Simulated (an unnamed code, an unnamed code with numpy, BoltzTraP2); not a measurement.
## MgSnS2 (invented, alpha-NaFeO2 type): Seebeck coefficient, 300 K against p-type doping, fitted and tested on a withheld row

System: MgSnS2 (invented, alpha-NaFeO2 type), 1 Mg, 1 Sn and 2 S in the cell, space group R-3m. Cell as run: a = 6.810, b = 6.810, c = 6.810 Å, angles 33.0, 33.0, 33.0°, 4 atoms. From the study “MgSnS2 (invented, alpha-NaFeO2 type): band edges, effective masses and transport”.

Method: DFT PBEsol, scalar-relativistic, plane waves, PAW (unnamed code). Settings shared by all rows: cutoff 420 eV. Semilocal functionals usually give gaps that are too small, and light masses that are too light along with them. Spin–orbit coupling is left out, which can shift and split bands of the heavier elements. The structure was built on a prototype and is not known to exist; its stability against other structures was not tested.

Boltzmann transport in rigid bands with a constant relaxation time, without phonon drag. Mean of the diagonal.

The table, with one value held back:

```csv
p-type doping (cm⁻³),"Seebeck coefficient, 300 K (μV/K)"
1.000e17,581.1
1.000e18,?
3.000e18,303.7
1.000e19,206.2
3.000e19,127.2
1.000e20,63.5
3.000e20,32.2
1.000e21,16.8
```

Q: Choose a law, fit it, and give the withheld Seebeck coefficient, 300 K (p-type doping = 1.000e18 cm⁻³).

**Law.** For a non-degenerate semiconductor the Seebeck coefficient moves by (k/e) ln 10 = 198 μV/K for each decade of carriers, a straight line in log10 n. Only rows with |S| over 200 μV/K (a picked bound, near the onset of degeneracy) and past any maximum of |S| are used. In symbols, S = c0 + c1 log10 n, with Seebeck coefficient, 300 K in μV/K.

**Fit.** Least squares on 3 rows: the means are 18.159 for log10 n and 363.667 for the value; the sums about the means are Sxx = 2.15169 and Sxy = -403.504. So c1 = Sxy/Sxx = -187.529 and c0 = 363.667 − c1 × 18.159 = 3769.01.

```csv
p-type doping (cm⁻³),log10 n,computed,fit,computed − fit
1.000e17,17,581.1,581.02,0.08
3.000e18,18.477,303.7,304.04,-0.34
1.000e19,19,206.2,205.96,0.24
```

The slope is -188 μV/K a decade, 95 % of the non-degenerate 198.

**Prediction.** At p-type doping = 1.000e18 cm⁻³, log10 n = 18, so the law predicts 393.49 μV/K. The computed value is 396.4 μV/K, 2.91 above the prediction (0.7 % of it). The row lies between fitted rows, so this is an interpolation.

Wall times in the study that this comes from, which may hold more runs than are used here (unnamed code, PBEsol, MgSnS2, 4 atoms, cutoff 420 eV), all on 2 threads of Intel Xeon Platinum 8488C (Sapphire Rapids), shared host:

| run | k-mesh | dense mesh | runs | wall time |
| --- | --- | --- | --- | --- |
| SCF | 6×6×6 | – | 1 | 1.1 s |
| cell relaxation | 6×6×6 | – | 1 | 4.8 s |
| cell relaxation | 12×12×12 | – | 2 | 19 to 25 s each |
| SCF, dense-mesh levels and bands, from a saved state | 12×12×12 | 18×18×18 | 1 | 21 s |
| SCF and states at listed k-points, from a saved state | 12×12×12 | – | 3 | 7.3 to 12 s each |

[Launcher and loader lines and one remark on files are left out of these logs.]

[Logs are printed without paths, hosts, clocks, repeated set-up lines and the standing remarks that a program may print on its own settings, such as how far it seeks lower states.]

[Hosts, paths, dates, database ids (printed as entryN), source tags and the programs' standing remarks are cut or masked in the printed files.]
